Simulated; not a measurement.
# Puckered GeS monolayer in a perpendicular field, part 2 of 2

What dipole does a perpendicular field induce in the puckered GeS monolayer, and does the gap follow? A positive field points along +c.

Plane-wave DFT, PBE-D3(BJ), built-in PAW (set soft_1); PAW set soft_1.

So far. Step 2 (Relaxing the slab): The lattice constant a goes from 4.470 to 4.284 Å.

## (3) Atoms held, field 0

A sawtooth potential applies the field, turning back in the middle of the vacuum. With the dipole correction the typed value is the field outside the slab. The induced dipole is small, so the SCF threshold is tight.

The cell differs from the one that the last finished run ended in (c 35.840 → 20.556 Å).

input.yaml reads:

```yaml
crystal:
  lattice:
    - [4.284220065, 0.0, 0.0]
    - [0.0, 3.6865227722, 0.0]
    - [0.0, 0.0, 20.5564465393]
  atoms:
    - { symbol: Ge, position: [0.0577855259, 0.0, 0.4378188605] }
    - { symbol: S, position: [0.4422144741, 0.5, 0.4475582215] }
    - { symbol: S, position: [0.9422144741, 0.0, 0.5524417785] }
    - { symbol: Ge, position: [0.5577855259, 0.5, 0.5621811395] }
kpoints:
  mp_grid: { grid: [10, 12, 1] }
  band_path:
    path:
      - [0, 0, 0]
      - [0.5, 0, 0]
      - [0.5, 0.5, 0]
      - [0, 0, 0]
      - [0, 0.5, 0]
      - [0.5, 0.5, 0]
    npoints: 16
hamiltonian:
  xc: pbe
  dispersion: d3bj
  pseudopotentials: { kind: paw, paw: { folder: soft_1 } }
scf:
  occupations: { method: fermi_dirac, width: 0.02585 }
  convergence: { dr2_threshold: 1.0e-10 }
efield:
  axis: 3
  dipole_correction: true
  ramp_position: 0.97
  ramp_width: 0.06
  amplitude: 0
output:
  dos: { projected: true, e_range: [-6, 5] }
  write_potential: true
  write_density: true
  volumetric_format: npy
  elf: true
```

Command:

```
dft run input.yaml --threads 2 --pin off --max-ram 3072MiB --backend cpu --events-out ev --progress --plain --runs-dir out
```

Numbers of over 12 decimals in the logs are rounded to 6 here.

What it wrote:

```text
[...]
Crystal: 4 atoms, lattice volume = 324.666 Å³
Basis set: ecut = 420 eV, 6371 PW (Γ)
Bands: 24, of which v1, the nominal top of the filled ones, is band 20 counted from 1 (19 counted from 0)
Symmetry: 2 space group operations
k-points: 42 of 120 (time reversal used)
[...]
SCF iter   1: F=—  HF=-10396.412114 eV  |F-HF|=—  |Δ(HF+E_count)|=         —  Δρ=1.90e-2  dr2=1.93e0  ethr=3.10e-3  p=-0.000 e·Å  D=-2.23e-14 V/Å  ΔV_dip=0.00 eV  dr2_dipole=1.12e-8  V_vac-E_F(+/−)=5.34/5.34 eV  ⟨swp⟩=9.1  Hψ=5657  notcnv=0
efield: sawtooth ramp at fractional position 0.9700 (set: `efield.ramp_position`, or a place that a band, a saddle search or an elastic batch's reference lends), width 0.0600; the density the first Hamiltonian is built on has a dipole p = -0.000 e·Å; the dipole correction subtracts the counter field D = -2.23e-14 V/Å, which shifts the + side's vacuum level by +0.00 eV against the − side's; the planar-averaged density in the ramp window peaks in size at 1.4e-7 e/Å³
[...]
SCF iter   2: F=—  HF=-10395.929901 eV  |F-HF|=—  |Δ(HF+E_count)|=   4.82e-1  Δρ=8.35e-3  dr2=1.59e-1  ethr=3.10e-3  p=-0.000 e·Å  D=-2.85e-5 V/Å  ΔV_dip=0.00 eV  dr2_dipole=4.45e-8  V_vac-E_F(+/−)=4.57/4.57 eV  ⟨swp⟩=3.0  Hψ=2035  notcnv=0
[...]
SCF iter  12: F=-10395.919044 eV  HF=-10395.919044 eV  |F-HF|=0.00e0  |Δ(HF+E_count)|=  5.46e-12  Δρ=7.44e-8  dr2=2.80e-11  ethr=1.00e-12  p=0.000 e·Å  D=8.59e-8 V/Å  ΔV_dip=-0.00 eV  dr2_dipole=5.20e-13  V_vac-E_F(+/−)=4.08/4.08 eV  ⟨swp⟩=3.4  Hψ=2490  notcnv=0
SCF 1 converged in 12 iterations: F = -10395.919044 eV  dr2 = 2.80e-11
[...]
NSCF: frozen V_eff on 81 k-points
efield: sawtooth ramp at fractional position 0.9700 (kept from the solve that this one continues, or follows in the run), width 0.0600; the density the first Hamiltonian is built on has a dipole p = 0.000 e·Å; the dipole correction subtracts the counter field D = 8.59e-8 V/Å, which shifts the + side's vacuum level by -0.00 eV against the − side's; the planar-averaged density in the ramp window peaks in size at 8.5e-8 e/Å³
WARN: The output density's exchange-correlation potential varies sharply where the density is thin. Do not read a vacuum level from v_tot or v_xc, or from such a field of the output density. On a cell that repeats whose density bears no net charge and no dipole along the vacuum's axis use v_es (v_loc + v_h of the components); under efield.dipole_correction with no amplitude use v_es + v_field, which holds any externa [...]
SCF converged after 12 iterations
Free energy (F): -10395.919044 eV
[...]
Internal energy: -10395.919044 eV  (E = F + TS)
E sigma→0 (E₀):  -10395.919044 eV
Fermi energy:    -0.972763 eV
Dipole field:    D = -0.000001 V/Å  (p = -0.000001 e·Å, saw-weighted, corrected)
Work function:   Φ+ = 4.0805 eV   Φ− = 4.0805 eV
Levels:          The Fermi level and band energies are counted from a zero that moves with the ramp; work functions are not
[...]
--- Band table (eV; the first three rows and the last of 42) ---
  k-point 0: bands = [... 16 lower, -4.8711, -3.4903, -3.4289, -1.8977, -0.0933, 1.1340, 1.8393, 2.5279]
  k-point 1: bands = [... 16 lower, -4.9285, -3.6412, -3.2560, -1.9350, -0.0375, 1.4229, 1.7576, 2.4047]
  k-point 2: bands = [... 16 lower, -4.9356, -3.7491, -3.0404, -2.0595, 0.1332, 1.1840, 1.9866, 2.1583]
  k-point 41: bands = [... 16 lower, -5.4920, -5.4919, -3.1845, -3.1845, 1.7950, 1.7950, 3.1213, 3.1213]
```

The job ended after 28 s (2 threads of Arm Neoverse V2, shared host; peak memory 0.69 GiB).

This step gave:

- gap on the k-mesh: 1.605 eV
- dipole along the normal: -1.21e-6 e·Å
- gap along the path: 1.582 eV
- smallest direct gap along the path: 1.804 eV
- ionisation energy, upper face: 4.870 eV
- electron affinity, upper face: 3.288 eV
- gap, the smaller of path and mesh: 1.582 eV

Running mean over a fixed 2.7 Å (it still follows the layers) of the planar mean; the ramp of the sawtooth is left out. The electron's electrostatic potential energy less the Fermi level by z:

```tsv
z (Å)	electron's electrostatic potential energy less the Fermi level (eV)
2.86	4.08
3.28	4.08
3.71	4.08
4.00	4.08
4.43	4.08
4.85	4.08
5.28	4.08
5.71	4.06
6.00	4.04
6.42	3.94
6.85	3.58
7.28	2.49
7.71	0.574
8.14	-1.49
8.42	-2.56
8.85	-3.29
9.28	-3.73
9.71	-4.61
10.14	-5.28
10.42	-5.28
10.85	-4.61
11.28	-3.73
11.71	-3.29
12.13	-2.56
12.42	-1.49
12.85	0.574
13.28	2.49
13.70	3.58
14.13	3.94
14.56	4.04
14.85	4.06
15.27	4.08
15.70	4.08
16.13	4.08
16.56	4.08
16.84	4.08
17.27	4.08
17.70	4.08
```

The density of states has structure finer than the step of the table below, so its rows give means over 0.2 eV, whole bins alone (the curve runs from -6 to 1.83 eV). Peaks (eV: height): -4.40: 6.29, -2.88: 3.74, -2.22: 3.34, -1.81: 4.91, -1.56: 4.04, -1.34: 5.55, 1.55: 3.39.

Table of density of states by energy, zero at the Fermi level of the run, which the smearing sets inside the gap; means over each step:

```tsv
energy (eV)	density of states (states/eV a cell)
-5.8	0.137
-5.6	0.861
-5.4	1.67
-5.2	1.43
-5.0	1.74
-4.8	2.56
-4.6	2.76
-4.4	4.64
-4.2	3.06
-4.0	2.32
-3.8	2.59
-3.6	2.71
-3.4	2.98
-3.2	3.13
-3.0	3.46
-2.8	3.07
-2.6	0.929
-2.4	1.52
-2.2	2.57
-2.0	2.38
-1.8	3.57
-1.6	3.31
-1.4	3.13
-1.2	2.13
-1.0	1.29
-0.8	0.0885
-0.6	0
-0.4	0
-0.2	0
0.0	0
0.2	0
0.4	0
0.6	0
0.8	0.101
1.0	1.25
1.2	2.04
1.4	2.62
1.6	3.09
```

Projected DOS per atom over height of the atomic layer and energy from the Fermi level. Layers: GeS GeS from below.

Ten even steps from '_' (0.00 states/eV) to '@' (1.00 states/eV), each cell a mean:
```
####
++++
....
____
____
____
____
....
++++
####
####
++++
----
%%%%
####
****
****
@@@@
****
----
----
____
```
Columns: height of the atomic layer (Å) from 9.10 to 11.5; rows upwards: energy from the Fermi level (eV) from -5.96 to 1.78.

The electronic bands at the labelled points (eV, zero at the Fermi level of the run, which the smearing sets inside the gap):

```tsv
point	band 17	band 18	band 19	band 20	band 21	band 22	band 23	band 24
Γ	-3.90	-2.52	-2.46	-0.92	0.88	2.11	2.81	3.50
halfway	-3.47	-2.47	-1.58	-1.31	1.43	1.66	2.40	2.82
X	-2.88	-2.88	-1.19	-1.19	1.46	1.46	2.66	2.66
halfway	-3.38	-3.38	-1.88	-1.88	2.44	2.44	3.35	3.35
S	-4.52	-4.52	-2.21	-2.21	2.77	2.77	4.09	4.09
halfway	-3.64	-2.71	-2.05	-1.31	1.53	2.06	2.32	3.70
Γ	-3.90	-2.52	-2.46	-0.92	0.88	2.11	2.81	3.50
halfway	-3.77	-2.81	-1.84	-1.31	1.40	1.43	2.60	2.90
Y	-3.04	-3.04	-1.81	-1.81	1.08	1.08	1.86	1.86
halfway	-3.71	-3.71	-2.07	-2.07	1.96	1.96	3.15	3.15
S	-4.52	-4.52	-2.21	-2.21	2.77	2.77	4.09	4.09
```

Valence density in the ca plane at fractional y = 0.000, with atoms of Ge and S within 0.2 Å of it. It is the smooth field of the valence electrons, not physical close to the nuclei.

Ten steps, logarithmic in the rise over the least value, from '0' (0 e/Å³) to '9' (33 e/Å³), each cell a mean:
```
00000000000000000001245321231232000000000000
00000000000000000000111111232321000000000000
00000000000000000000000000122211000000000000
00000000000000000000000000011100000000000000
00000000000000000000000000000000000000000000
00000000000000000000000000000000000000000000
00000000000000000000000000000000000000000000
00000000000000000000011100000000000000000000
00000000000000000000134210011110000000000000
00000000000000000001379621122221000000000000
00000000000000000001489722232331000000000000
```
Columns run along c (16.0 Å, from fractional 0.05 to 0.83 of the cell), rows up along a (4.3 Å). Atoms in or near the plane, at fractional coordinates: Ge at (0.44, 0.06), S at (0.55, 0.94).

ELF in the ca plane at fractional y = 0.000, with atoms of Ge and S within 0.2 Å of it. It is the smooth field of the valence electrons, not physical close to the nuclei.

Ten even steps from '0' (0.00) to '9' (0.91), each cell a mean:
```
00000000000000137999754447950189852000000000
00000000000000014799876546874588631000000000
00000000000000000245654213688875310000000000
00000000000000000000010001356642000000000000
00000000000000000000000000012110000000000000
00000000000000000000000000000000000000000000
00000000000000000000111110000000000000000000
00000000000000000123333211123321000000000000
00000000000000002466543323478886310000000000
00000000000000025887633235899999731000000000
00000000000000147998635246973599852000000000
```
Columns run along c (16.0 Å, from fractional 0.05 to 0.83 of the cell), rows up along a (4.3 Å). Atoms in or near the plane, at fractional coordinates: Ge at (0.44, 0.06), S at (0.55, 0.94).

Electrostatic potential energy in the ca plane at fractional y = 0.000, with atoms of Ge and S within 0.2 Å of it. With pseudopotentials it is smooth inside the atoms' cores, unlike the true potential.

Values in eV, 6 rows by 16 columns, each cell a mean:
```
  3   3   3   3   3   3   2 -11 -16 -11 -25  -8   3   3   3   3
  3   3   3   3   3   3   3   1   0  -1 -11   0   3   3   3   3
  3   3   3   3   3   3   3   3   2   2   1   2   3   3   3   3
  3   3   3   3   3   3   3   0  -1   2   2   2   3   3   3   3
  3   3   3   3   3   3   2 -12 -17  -1  -1   2   3   3   3   3
  3   3   3   3   3   3   1 -18 -22 -10 -23  -4   3   3   3   3
```
Columns run along c (16.0 Å, from fractional 0.05 to 0.83 of the cell; values clipped at the 3rd and 97th percentile), rows up along a (4.3 Å). Atoms in or near the plane, at fractional coordinates: Ge at (0.44, 0.06), S at (0.55, 0.94).

The gap is 1.58 eV, with the valence edge 4.87 eV and the conduction edge 3.29 eV under the upper vacuum level.

## (4) Single point, field 0.1 V/Å

Edit input.yaml of step 3 so:

```diff
@@ -31,7 +31,6 @@
   dipole_correction: true
-  ramp_position: 0.97
-  ramp_width: 0.06
-  amplitude: 0
+  ramp_position: 0.9465
+  ramp_width: 0.107
+  amplitude: 0.1
 output:
-  dos: { projected: true, e_range: [-6, 5] }
   write_potential: true
@@ -39,2 +38 @@
   volumetric_format: npy
-  elf: true
```

What it wrote:

```text
[...]
Crystal: 4 atoms, lattice volume = 324.666 Å³
Basis set: ecut = 420 eV, 6371 PW (Γ)
Bands: 24, of which v1, the nominal top of the filled ones, is band 20 counted from 1 (19 counted from 0)
Symmetry: 2 space group operations
k-points: 42 of 120 (time reversal used)
[...]
--- Band table (eV; the first three rows and the last of 42) ---
  k-point 0: bands = [... 16 lower, -4.8717, -3.4908, -3.4294, -1.8982, -0.0953, 1.1334, 1.8383, 2.4427]
  k-point 1: bands = [... 16 lower, -4.9290, -3.6417, -3.2565, -1.9354, -0.0396, 1.4222, 1.7571, 2.3822]
  k-point 2: bands = [... 16 lower, -4.9362, -3.7496, -3.0409, -2.0599, 0.1313, 1.1834, 1.9859, 2.1563]
  k-point 41: bands = [... 16 lower, -5.4935, -5.4913, -3.1875, -3.1825, 1.7846, 1.8039, 3.1150, 3.1261]
[key lines of the parts left out:]
SCF converged after 12 iterations
Free energy (F): -10395.921169 eV
Fermi energy:    -0.973325 eV
Dipole field:    D = 0.023685 V/Å  (p = 0.042496 e·Å, saw-weighted, corrected)
```

Run time: 29 s. Hardware: 2 threads; peak memory 0.66 GiB.

The dipole is 0.0425 e·Å, and the gap 1.582 eV.

## (5) Single point, field -0.1 V/Å

Edit input.yaml of step 4 so:

```diff
@@ -33,3 +33,3 @@
   ramp_width: 0.107
-  amplitude: 0.1
+  amplitude: -0.1
 output:
```

What it wrote:

```text
[...]
Crystal: 4 atoms, lattice volume = 324.666 Å³
Basis set: ecut = 420 eV, 6371 PW (Γ)
Bands: 24, of which v1, the nominal top of the filled ones, is band 20 counted from 1 (19 counted from 0)
Symmetry: 2 space group operations
k-points: 42 of 120 (time reversal used)
[...]
--- Band table (eV; the first three rows and the last of 42) ---
  k-point 0: bands = [... 16 lower, -4.8717, -3.4908, -3.4294, -1.8982, -0.0953, 1.1334, 1.8383, 2.4428]
  k-point 1: bands = [... 16 lower, -4.9290, -3.6417, -3.2565, -1.9354, -0.0396, 1.4222, 1.7571, 2.3822]
  k-point 2: bands = [... 16 lower, -4.9362, -3.7496, -3.0409, -2.0599, 0.1313, 1.1834, 1.9859, 2.1563]
  k-point 41: bands = [... 16 lower, -5.4935, -5.4913, -3.1875, -3.1826, 1.7846, 1.8040, 3.1150, 3.1261]
[key lines of the parts left out:]
SCF converged after 12 iterations
Free energy (F): -10395.921169 eV
Fermi energy:    -0.973321 eV
Dipole field:    D = -0.023685 V/Å  (p = -0.042496 e·Å, saw-weighted, corrected)
```

Run time: 29 s. Hardware: 2 threads; peak memory 0.65 GiB.

The dipole is -0.0425 e·Å, and the gap 1.582 eV.

## (6) Response, atoms held

This step: plane-wave DFT, PBE-D3(BJ), built-in PAW (set soft_1); response to a field along the normal, atoms held; PAW set soft_1.

The dipoles give the slope, and the difference of two potentials shows where the field is screened.

This step gave:

- equivalent conductor thickness p/(ε₀AE): 4.869 Å
- distance between the outer atoms: 2.556 Å

Dipole of the cell against applied field:

```tsv
applied field (V/Å)	dipole of the cell (e·Å)
-0.1000	-0.0425
0.0000	-1.2e-6
0.1000	0.0425
```

Local field over the applied field, running mean. From the potentials at -0.1 and 0.1 V/Å; running mean over 2.5 Å. The local field over applied field by z:

```tsv
z (Å)	local field over applied field
4.5	0.999
5.0	0.996
5.5	0.987
6.0	0.964
6.5	0.905
7.0	0.785
7.5	0.607
8.0	0.423
8.5	0.264
9.0	0.132
9.5	0.0627
10.0	0.0611
10.5	0.0622
11.0	0.0594
11.5	0.121
12.0	0.247
12.5	0.404
13.0	0.585
13.5	0.767
14.0	0.895
14.5	0.959
15.0	0.985
15.5	0.995
16.0	0.998
```

Electrons, planar mean, per unit field. Table of induced electron density by z:

```tsv
z (Å)	induced electron density (e/Å³ per V/Å)
4.5	5.8e-6
5.0	1.8e-5
5.5	5.8e-5
6.0	1.7e-4
6.5	4.7e-4
7.0	0.00121
7.5	0.00271
8.0	0.00413
8.5	0.00218
9.0	-6.7e-4
9.5	-1.3e-4
10.0	6.8e-4
10.5	-5.6e-4
11.0	-1.4e-4
11.5	8.0e-4
12.0	-0.00175
12.5	-0.00411
13.0	-0.00291
13.5	-0.00135
14.0	-5.3e-4
14.5	-1.9e-4
15.0	-6.5e-5
15.5	-2.1e-5
16.0	-6.6e-6
```

The smaller of the gaps on the path and on the k-mesh, counted as 0 under 0.03 eV. The gap stays at 1.58 eV for applied field from -0.1 to 0.1 V/Å.

By hand: between -0.1 and 0.1 V/Å the dipole changes by 0.08499 e·Å, a slope of 0.4250 e·Å²/V. A perfect conductor of thickness t has p = ε₀AEt, so t = 180.95 × 0.4250 / 15.794 = 4.87 Å (e/ε₀ = 180.95 V·Å, A in Å²).

The induced dipole is that of a conductor 4.87 Å thick.

## (7) Results

```
gap without field                          : 1.58 eV
ionisation energy, upper face              : 4.87 eV
electron affinity, upper face              : 3.29 eV
equivalent conductor thickness, atoms held : 4.87 Å
```

The induced dipole equals that of a perfect conductor 4.87 Å thick, while the outer atoms lie 2.56 Å apart; an out-of-plane ε follows only once a thickness t is chosen, by 1 − 1/ε = 4.87 Å / t. The gap stays within 0.01 eV of 1.58 eV over the fields run, up to 0.1 V/Å in size. Semilocal functionals give gaps that are too small, and excitons are not included. Spin-orbit coupling is left out.

[Logs are printed without paths, hosts, clocks, repeated set-up lines and the standing remarks that a program may print on its own settings, such as how far it seeks lower states.]

[Hosts, paths, dates, database ids (printed as entryN), source tags and the programs' standing remarks are cut or masked in the printed files.]

[Maps of the electrostatic potential energy from the program leave out the sawtooth potential of an applied field or a dipole correction, so their vacuum need not be flat; planar profiles and work functions include it.]

[The density of states shown here was stored with 400 of the rows of the run's finer table, so its peaks can read low, often by over a quarter, or be missed, and its means over a window can be off by a tenth or more.]
